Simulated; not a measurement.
# BiSb (model cell, started as NiAs type): following an unstable mode

Aim: this structure of BiSb (model cell, started as NiAs type) is to be tested for unstable modes, and one is followed downhill.

Program: an electronic-structure code. Level of theory: DFT PBEsol, scalar-relativistic, plane waves, PAW. Results are calculated unless marked as measured.

The structure was built from a prototype and need not be the compound's stable phase.

## 1. The structure

It takes space group P6_3/mmc (No. 194, hexagonal). The conventional cell has a = 4.284 Å, b = 4.284 Å, c = 7.886 Å, α = 90.00°, β = 90.00°, γ = 120.00°. Nearest to Sb lie 6 Bi at 3.16 Å. Nearest to Bi lie 6 Sb at 3.16 Å. Farther neighbours are not listed.

## 2. Phonons on a q mesh

The cell comes from relaxations at this level that are not shown. The mesh has a single point along some directions, so zone-edge points there are not solved. Linear response on a 2×2×1 q mesh gives force constants as far as a supercell of that size would.

input.yaml

```yaml
crystal:
  lattice:
    - [4.2838956077, 0.0, 0.0]
    - [-2.1419478039, 3.7099624234, 0.0]
    - [0.0, 0.0, 7.8863378736]
  atoms:
    - { symbol: Sb, position: [0.0, 0.0, 0.0] }
    - { symbol: Sb, position: [0.0, 0.0, 0.5] }
    - { symbol: Bi, position: [0.3333333333, 0.6666666667, 0.25] }
    - { symbol: Bi, position: [0.6666666667, 0.3333333333, 0.75] }
kpoints:
  mp_grid: { grid: [12, 12, 6] }
hamiltonian:
  xc: pbesol
scf:
  occupations: { method: methfessel_paxton, width: 0.15 }
output:
  eigenvalues: true
phonons:
  method: dfpt
  qmesh: [2, 2, 1]
  temperatures: { t_max: 1000, t_step: 50 }
  qpath:
    path:
      - [[0.0, 0.0, 0.0], [0.5, 0.0, 0.0], [0.33333333, 0.33333333, 0.0], [0.0, 0.0, 0.0], [0.0, 0.0, 0.5], [0.5, 0.0, 0.5], [0.33333333, 0.33333333, 0.5], [0.0, 0.0, 0.5]]
      - [[0.5, 0.0, 0.5], [0.5, 0.0, 0.0]]
      - [[0.33333333, 0.33333333, 0.5], [0.33333333, 0.33333333, 0.0]]
    npoints: 10
```

Started as:

```console
dft run input.yaml --threads 4 --pin off --max-ram 7168MiB --backend cpu --events-out ev --progress --plain --runs-dir out
```

Numbers of over 12 decimals in the logs are rounded to 6 here.

What it wrote:

```text
Engine: dft, aarch64-unknown-linux-gnu
Pseudopotentials: kind: paw
Pseudopotential: Sb, paw, valence charge 15, recommended cutoff 420 eV (normal), Sb.paw
Pseudopotential: Bi, paw, valence charge 15, recommended cutoff 420 eV (normal), Bi.paw
Functional definition: PBEsol
  exchange = pbesol_x
  correlation = pbesol_c
Crystal: 4 atoms, lattice volume = 125.338 Å³
Basis set: ecut = 420 eV, 2409 PW (Γ), exchange–correlation on 60×60×108 points (8 copies of the dense FFT grid, shifted against one another)
Bands: 36, of which v1, the nominal top of the filled ones, is band 30 counted from 1 (29 counted from 0)
Symmetry: 24 space group operations
k-points: 76 of 864
Non-local potential: Sb, projectors of the file, l = 0: 2, l = 1: 2, l = 2: 2, l = 3: 2
Non-local potential: Bi, projectors of the file, l = 0: 2, l = 1: 2, l = 2: 2, l = 3: 2
PAW form: soft (Blöchl's): semilocal exchange-correlation on the pseudo side does not see the compensation charge
PAW frozen core: Sb, regenerated for the run's functional, and the local potential with it (the file was generated under x = pbe(κ = 0.804, μ = 0.219515), c = pbe(β = 0.066725))
PAW frozen core: Bi, regenerated for the run's functional, and the local potential with it (the file was generated under x = pbe(κ = 0.804, μ = 0.219515), c = pbe(β = 0.066725))
PAW one-centre angular grid: Sb, 590 points (default); XC on 64 Gauss nodes
PAW one-centre angular grid: Bi, 590 points (default); XC on 64 Gauss nodes
Initial density: superposition of atomic densities (neutral atoms: chi_scale 0, normalization atom), corrected by the library's trained network
Initial wavefunctions: pseudopotential atomic-orbital guess
Functional: x = pbesol(κ = 0.804, μ = 0.123457), c = pbesol(β = 0.046)
SCF iter   1: F=—  HF=-37299.818852 eV  |F-HF|=—  |Δ(HF+E_count)|=         —  Δρ=2.14e-3  dr2=4.31e-3  ethr=1.77e-3  ⟨swp⟩=6.5  Hψ=11126  notcnv=0
preconditioner: auto → Kerker (q_TF=auto, 2.413 Å⁻¹)  [metal: Δε(μ)=0.022 eV  Ē_g=7.991 eV  σ=0.150 eV  W_gap=0.12  n_scr=36 (ndim 8)  ℏωp=14.8 eV  f_vac=0.000  D(μ)=2.18/eV (n_scr^D=10)]
SCF iter   2: F=—  HF=-37299.815254 eV  |F-HF|=—  |Δ(HF+E_count)|=   3.60e-3  S|Δr|=    0.00e0  Δρ=1.51e-3  dr2=2.25e-3  ethr=7.19e-6  ⟨swp⟩=2.1  Hψ=5464  notcnv=0
SCF iter   3: F=—  HF=-37299.815202 eV  |F-HF|=—  |Δ(HF+E_count)|=   5.18e-5  S|Δr|=    0.00e0  Δρ=9.07e-4  dr2=5.64e-4  ethr=3.75e-6  ⟨swp⟩=2.0  Hψ=4941  notcnv=0
SCF iter   4: F=—  HF=-37299.814903 eV  |F-HF|=—  |Δ(HF+E_count)|=   2.99e-4  S|Δr|=    0.00e0  Δρ=4.31e-4  dr2=1.39e-4  ethr=9.40e-7  ⟨swp⟩=2.0  Hψ=4544  notcnv=0
SCF iter   5: F=—  HF=-37299.814835 eV  |F-HF|=—  |Δ(HF+E_count)|=   6.77e-5  S|Δr|=    0.00e0  Δρ=7.30e-5  dr2=8.52e-6  ethr=2.32e-7  ⟨swp⟩=2.0  Hψ=4890  notcnv=0
SCF iter   6: F=—  HF=-37299.814829 eV  |F-HF|=—  |Δ(HF+E_count)|=   6.14e-6  S|Δr|=    0.00e0  Δρ=1.72e-5  dr2=5.78e-7  ethr=1.42e-8  ⟨swp⟩=2.0  Hψ=4746  notcnv=0
SCF iter   7: F=—  HF=-37299.814838 eV  |F-HF|=—  |Δ(HF+E_count)|=   8.87e-6  S|Δr|=    0.00e0  Δρ=1.64e-5  dr2=1.95e-7  ethr=9.63e-10  ⟨swp⟩=2.3  Hψ=3810  notcnv=0
SCF iter   8: F=—  HF=-37299.814838 eV  |F-HF|=—  |Δ(HF+E_count)|=   8.50e-8  S|Δr|=    0.00e0  Δρ=2.53e-6  dr2=6.04e-9  ethr=3.26e-10  ⟨swp⟩=2.0  Hψ=4931  notcnv=0
SCF iter   9: F=—  HF=-37299.814838 eV  |F-HF|=—  |Δ(HF+E_count)|=   1.96e-9  S|Δr|=    0.00e0  Δρ=6.96e-7  dr2=3.77e-10  ethr=1.01e-11  ⟨swp⟩=2.0  Hψ=4941  notcnv=0
SCF iter  10: F=—  HF=-37299.814838 eV  |F-HF|=—  |Δ(HF+E_count)|=  1.53e-10  S|Δr|=    0.00e0  Δρ=8.13e-8  dr2=1.20e-11  ethr=1.00e-12  ⟨swp⟩=2.0  Hψ=4742  notcnv=0
SCF iter  11: F=-37299.814838 eV  HF=-37299.814838 eV  |F-HF|=0.00e0  |Δ(HF+E_count)|=  1.46e-11  S|Δr|=    0.00e0  Δρ=1.56e-8  dr2=5.68e-13  ethr=1.00e-12  ⟨swp⟩=9.4  Hψ=13531  notcnv=0
SCF 1 converged in 11 iterations: F = -37299.814838 eV  dr2 = 5.68e-13
  greatest PAW one-centre occupation: 0.996 electrons in one spin orbital (limit 2), on the Sb atom at site 0 (counted from 0), in its partial waves of l = 2
phonons: the bands overlap, so this run is a metal and interpolates without the dipole-dipole term. If the crystal is really an insulator or semiconductor, its LO-TO splitting is missing
NSCF: frozen V_eff on 76 k-points
NSCF: frozen V_eff on 242 k-points
DFPT response loops at q = (0, 0, 0) (fractional): preconditioner auto → Kerker (q_TF=auto, 2.413 Å⁻¹) (partly filled bands, converged f_vac=0.000); β = 1.00, the filter's whole step (`scf.mixing.beta` (0.50) is not read by the response loops under this deck's `scf.mixing.preconditioner`; to damp them name `kerker` or `kerker_dos`, under which they read `scf.mixing.beta`, and type it under 1.00, their step now; both keys bind the ground state too); Broyden in place of MSR1
NSCF: frozen V_eff on 484 k-points
DFPT response loops at q = (0, -0.5, 0) (fractional): mixed as the last ones told, above
SCF converged after 11 iterations
Stability not checked: this state was not tested for a lower state beside it, because cold or Methfessel-Paxton smearing, or corrected tetrahedra, fill the levels in a way that the test cannot read (fill_not_monotonic; see scf.lower_state_search)
Free energy (F): -37299.814838 eV
Harris-Foulkes:  -37299.814838 eV  (|F-HF|=0.00e0)
Internal energy: -37299.814980 eV  (E = F + TS)
E sigma→0 (E₀):  -37299.814873 eV
Entropy (-TS):   0.000142 eV (0.036 meV/atom)
Fermi energy:    10.199061 eV
Step filling:    the computed levels leave a gap of 0.0331 eV = 0.2 smearing widths at the electron count; against every level under it full and every level over it empty, smearing changes F+E_penalty+E_count by +0.897 meV and its σ→0 estimate by +0.861 meV
--- Per-component energies (eV) ---
  E_band       = -527.720329
  E_kinetic    = 1020.269003
  E_local      = -6157.633904  (includes V_loc(G=0)·N_el)
  E_nonlocal   = 1851.598842
  E_hartree    = 2400.811116
  E_xc         = -575.862656
  E_vxc        = -481.963230  (∫ρ·V_xc dr)
  E_paw        = -30017.738896  (= ΣΔE_a)
  E_vpaw       = -1561.612320  (= ΣTr[D̂ρ^β])
  E_aug_tail   = -0.000935  (compensation charges beyond the density's cutoff)
  E_ewald      = -5822.100767
  E_core_change = 0.843218  (= ΣΔE_core)
  E_smearing   = 0.000142  (= −TS)
  E_closure    = 0.000000  (closes the sum)
  Σ components = -37299.814838   (vs F -37299.814838, Δ=0.00e0)
--- Band table (eV; the first three rows and the last of 76) ---
  k-point 0: bands = [... 26 lower, 9.0181, 9.9922, 10.4693, 10.4693, 10.7936, 10.7936, 11.6532, 12.9674, ... 2 higher]
  k-point 1: bands = [... 26 lower, 9.0695, 9.8074, 10.1672, 10.1672, 11.1197, 11.1197, 11.8771, 12.8259, ... 2 higher]
  k-point 2: bands = [... 26 lower, 9.2210, 9.4163, 9.7886, 9.7886, 11.5755, 11.5755, 12.3793, 12.4769, ... 2 higher]
  k-point 75: bands = [... 26 lower, 7.4618, 7.4618, 9.2181, 9.2181, 9.4161, 9.4161, 14.4896, 14.4896, ... 2 higher]
--- Phonons (Γ-DFPT): 4 representative perturbations + reference (Σ response iterations 12) ---
  ASR residual: 6.488e-5 → 0.000e0 eV/Å²; symmetrization residual: 4.939e-5 eV/Å²
  ASR residual per site (eV/Å²): 6.49e-5 6.49e-5 5.28e-5 5.28e-5
  Γ frequencies (cm⁻¹): -85.07 0.00 0.00 0.00 67.50 67.50 70.65 70.65 89.18 89.18 91.97 125.15
--- Phonons (arbitrary-q DFPT): 2 irreducible q on the 2×2×1 mesh ---
  q = [0.0000, 0.0000, 0.0000] (star 1, of the zone-centre solve; hermiticity 2.18e-5, symmetrization 1.38e-10): -85.07 -0.00 -0.00 0.00 67.50 67.50 70.65 70.65 89.18 89.18 91.97 125.15
  q = [0.0000, -0.5000, 0.0000] (star 3, 6 solved perturbations in 1242 linear systems a pass and spin channel, the states on 242 of 864 k-point pairs; hermiticity 2.95e-5, symmetrization 3.64e-10): -19.89 4.23 22.89 27.55 71.68 77.15 78.63 81.35 86.71 93.09 95.42 117.88
  sum rule: each row above includes the acoustic sum rule's correction from the zone centre's row sums; it moved no ω² by more than (0.38 cm⁻¹)²
  mesh force constants: q→R imaginary residual 2.14e-17; ASR residual 6.488e-5 → 0.000e0 eV/Å²; symmetrization residual 3.553e-15 eV/Å²
  interpolated dispersion: 93 rows × 12 modes
  density of states and harmonic sums: on the 18×18×8 q-mesh, interpolated from the force constants of a 2×2×1 supercell (no non-analytic term)
  largest difference from the sums on the solved wave vectors: F 2.22e-1 eV, S 3.49e-4 and C_V 1.29e-4 eV/K
  zero-point energy: 0.049727 eV/cell   skipped modes (ω ≤ 0): 58, of them read as no rigid motion or as one in doubt: 55 (2.654e-1 modes/cell left out, lowest -85.07 cm⁻¹)   left out of the sums: 2.22e-2 of the cell's modes: C_V's classical limit lies that fraction below 3 k_B per atom; for a crystal, a wire or a layer, F and S can be off by more, and a phonons.interpolated_qmesh denser along its periods is the remedy for the sampling
```

Wall time 8.3 min (4 threads of Arm Neoverse N1, shared host); peak memory 2.9 GiB; 32 min of CPU time.

Reading the cycles: dr2 is the Hartree energy of the density residual (eV), the measure of convergence; HF is the Harris–Foulkes estimate of the energy, which meets the free energy F at convergence.

Numbers from this step:

* volume per atom: 31.33 Å³
* gap on the k-mesh: 0 eV
* sum-rule residual before enforcement: 6.49e-5 eV/Å²
* point group: 6/mmm
* highest optical mode at the zone centre (no LO-TO term): 125.2 cm⁻¹
* lowest optical zone-centre mode: -85.07 cm⁻¹
* lowest mode on the q mesh (acoustic modes at Γ apart): -85.07 cm⁻¹
* highest frequency at a solved wavevector (no LO-TO term at Γ): 125.2 cm⁻¹

Frequencies (cm⁻¹) solved at each irreducible wavevector; negative means imaginary. Frequencies by wavevector, by row:

| q in reciprocal lattice units | star | mode 1 | mode 2 | mode 3 | mode 4 | mode 10 | mode 11 | mode 12 |
| --- | --- | --- | --- | --- | --- | --- | --- | --- |
| 0 0 0 | 1 | -85.1 | 0 | 0 | 0 | 89.2 | 92 | 125.2 |
| 0 -0.5 0 | 3 | -19.9 | 4.2 | 22.9 | 27.6 | 93.1 | 95.4 | 117.9 |

Symmetry leaves 2 wavevectors to solve. The lowest mode among them, the acoustic zeros apart, lies at Γ and is imaginary, 85.1i cm⁻¹, so the energy falls along it.

## 3. The mode frozen in, largest atomic shift 0 Å

The mode followed lies at q = (0, -0.5, 0) with frequency 19.9i cm⁻¹, one of the unstable modes though not the softest. At small amplitude the distorted cell has space group no. 62 by a symmetry search on the positions. The undistorted cell that holds it gives the zero of energy on the same k mesh.

System of this step: BiSb (model cell, started as NiAs type). It takes space group P6_3/mmc (No. 194, hexagonal). The conventional cell has a = 4.284 Å, b = 4.284 Å, c = 7.886 Å, α = 90.00°, β = 90.00°, γ = 120.00°. Nearest to Sb lie 6 Bi at 3.16 Å. Bi has 6 Sb at 3.16 Å nearest. Farther neighbours are not listed.

input.yaml

```yaml
crystal:
  lattice:
    - [4.2838956077, 0.0, 0.0]
    - [-1.0e-10, 7.4199248468, 0.0]
    - [0.0, 0.0, 7.8863378736]
  atoms:
    - { symbol: Sb, position: [0.0, 0.0, 0.0] }
    - { symbol: Sb, position: [0.5, 0.5, 0.0] }
    - { symbol: Sb, position: [0.0, 0.0, 0.5] }
    - { symbol: Sb, position: [0.5, 0.5, 0.5] }
    - { symbol: Bi, position: [0.0, 0.3333333333, 0.25] }
    - { symbol: Bi, position: [0.5, 0.8333333333, 0.25] }
    - { symbol: Bi, position: [0.5, 0.1666666667, 0.75] }
    - { symbol: Bi, position: [0.0, 0.6666666667, 0.75] }
kpoints:
  mp_grid: { grid: [8, 4, 4] }
hamiltonian:
  xc: pbesol
scf:
  occupations: { method: methfessel_paxton, width: 0.15 }
output:
  forces: true
  stress: true
  eigenvalues: true
```

What it wrote:

```text
[...]
Crystal: 8 atoms, lattice volume = 250.677 Å³
Basis set: ecut = 420 eV, 4873 PW (Γ), exchange–correlation on 60×100×108 points (8 copies of the dense FFT grid, shifted against one another)
Bands: 72, of which v1, the nominal top of the filled ones, is band 60 counted from 1 (59 counted from 0)
Symmetry: 16 space group operations
[...]
k-points: 45 of 128
[...]
k-point 0: bands = [... 56 lower, 9.9391, 9.9672, 9.9890, 10.0075, 10.4680, 10.4681, 10.6128, 10.7913, ... 8 higher]
  k-point 1: bands = [... 56 lower, 9.1327, 9.6208, 9.9711, 9.9727, 11.0903, 11.3438, 11.3440, 11.3640, ... 8 higher]
  k-point 2: bands = [... 56 lower, 9.4626, 9.4626, 9.4649, 9.4649, 11.8242, 11.8242, 12.0370, 12.0370, ... 8 higher]
  k-point 44: bands = [... 56 lower, 7.9919, 7.9919, 7.9919, 7.9919, 11.8233, 11.8233, 11.8233, 11.8233, ... 8 higher]
[key lines of the parts left out:]
SCF converged after 8 iterations
Free energy (F): -74599.548076 eV
Fermi energy:    10.242054 eV
P = ⅓ Tr σ = 0.0777 GPa (0.777 kbar)
```

Wall time 31 s (4 threads); peak memory 1 GiB; 86 s of CPU time.

Numbers from this step:

```yaml
pressure: 0.07773 GPa
energy_from_the_undistorted_cell: 0 meV/atom
```

The run ends at a pressure of 0.08 GPa, with forces up to 0.052 eV/Å.

## 4. The mode frozen in, largest atomic shift 0.14 Å

The atoms are moved along the unstable eigenvector, the largest shift by 0.14 Å, with the cell fixed.

input.yaml, the sections that differ from step 3:

```yaml
crystal:
  lattice:
    - [4.2838956077, 0.0, 0.0]
    - [-1.0e-10, 7.4199248468, 0.0]
    - [0.0, 0.0, 7.8863378736]
  atoms:
    - { symbol: Sb, position: [0.0, 0.0011579815, 0.0018879205] }
    - { symbol: Sb, position: [0.5, 0.4988420185, -0.0018879205] }
    - { symbol: Sb, position: [0.0, -0.0011579815, 0.5018879205] }
    - { symbol: Sb, position: [0.5, 0.5011579815, 0.4981120795] }
    - { symbol: Bi, position: [0.0, 0.3333333333, 0.2677522194] }
    - { symbol: Bi, position: [0.5, 0.8333333333, 0.2322477806] }
    - { symbol: Bi, position: [0.5, 0.1666666667, 0.7322477806] }
    - { symbol: Bi, position: [0.0, 0.6666666667, 0.7677522194] }
# kpoints, hamiltonian, scf, output: as in step 3
```

What it wrote:

```text
[...]
Crystal: 8 atoms, lattice volume = 250.677 Å³
Basis set: ecut = 420 eV, 4873 PW (Γ), exchange–correlation on 60×100×108 points (8 copies of the dense FFT grid, shifted against one another)
Bands: 72, of which v1, the nominal top of the filled ones, is band 60 counted from 1 (59 counted from 0)
Symmetry: 8 space group operations
[...]
k-points: 45 of 128
[...]
k-point 0: bands = [... 56 lower, 9.6599, 9.6978, 9.9292, 10.1680, 10.3189, 10.7659, 10.7770, 10.8918, ... 8 higher]
  k-point 1: bands = [... 56 lower, 9.1383, 9.6638, 9.8881, 9.9523, 11.0464, 11.3728, 11.4157, 11.4253, ... 8 higher]
  k-point 2: bands = [... 56 lower, 9.4338, 9.4338, 9.4673, 9.4673, 11.7551, 11.7551, 12.0637, 12.0637, ... 8 higher]
  k-point 44: bands = [... 56 lower, 7.9855, 7.9855, 7.9855, 7.9855, 11.8328, 11.8328, 11.8328, 11.8328, ... 8 higher]
[key lines of the parts left out:]
SCF converged after 8 iterations
Free energy (F): -74599.561049 eV
Fermi energy:    10.219465 eV
P = ⅓ Tr σ = 0.5053 GPa (5.053 kbar)
```

Elapsed: 32 s, on 4 threads; peak memory 1 GiB; 89 s of CPU time.

This step gave:

| Property | Result |
| --- | --- |
| pressure | 0.5053 GPa |
| energy from the undistorted cell | -1.6 meV/atom |

The energy, extrapolated to zero smearing, is -1.60 meV/atom against the undistorted cell.

The run ends at a pressure of 0.51 GPa, with forces up to 0.059 eV/Å.

## 5. Energy along the mode, all amplitudes (two of the runs are shown above)

An imaginary frequency means negative curvature, so the energy should fall and then rise again as anharmonic terms take over.

This step gave:

- depth at the lowest point sampled: 1.6 meV/atom
- largest atomic shift at that point: 0.14 Å

The energy from the parent by largest atomic shift:

| largest atomic shift (Å) | energy from the parent (meV/atom) |
| --- | --- |
| 0.000 | 0 |
| 0.040 | -0.061 |
| 0.080 | -0.489 |
| 0.140 | -1.6 |
| 0.220 | 0.056 |
| 0.320 | 15.6 |

Displacement at unit largest shift by atom:

| atom | x (Å) | y (Å) | z (Å) | size |
| --- | --- | --- | --- | --- |
| Sb1 | 0.00 | 0.06 | 0.11 | 0.12 |
| Sb2 | 0.00 | -0.06 | -0.11 | 0.12 |
| Sb3 | 0.00 | -0.06 | 0.11 | 0.12 |
| Sb4 | 0.00 | 0.06 | -0.11 | 0.12 |
| Bi5 | 0.00 | 0.00 | 1.00 | 1.00 |
| Bi6 | 0.00 | 0.00 | -1.00 | 1.00 |
| Bi7 | 0.00 | 0.00 | -1.00 | 1.00 |
| Bi8 | 0.00 | 0.00 | 1.00 | 1.00 |

The lowest of the steps tried is at 0.14 Å, 1.6 meV/atom below the parent; the bottom of the well need not coincide with a step.

(Part 1 of 3 ends here.)

[Logs are printed without paths, hosts, clocks, repeated set-up lines and the standing remarks that a program may print on its own settings, such as how far it seeks lower states.]

[Hosts, paths, dates, database ids (printed as entryN), source tags and the programs' standing remarks are cut or masked in the printed files.]
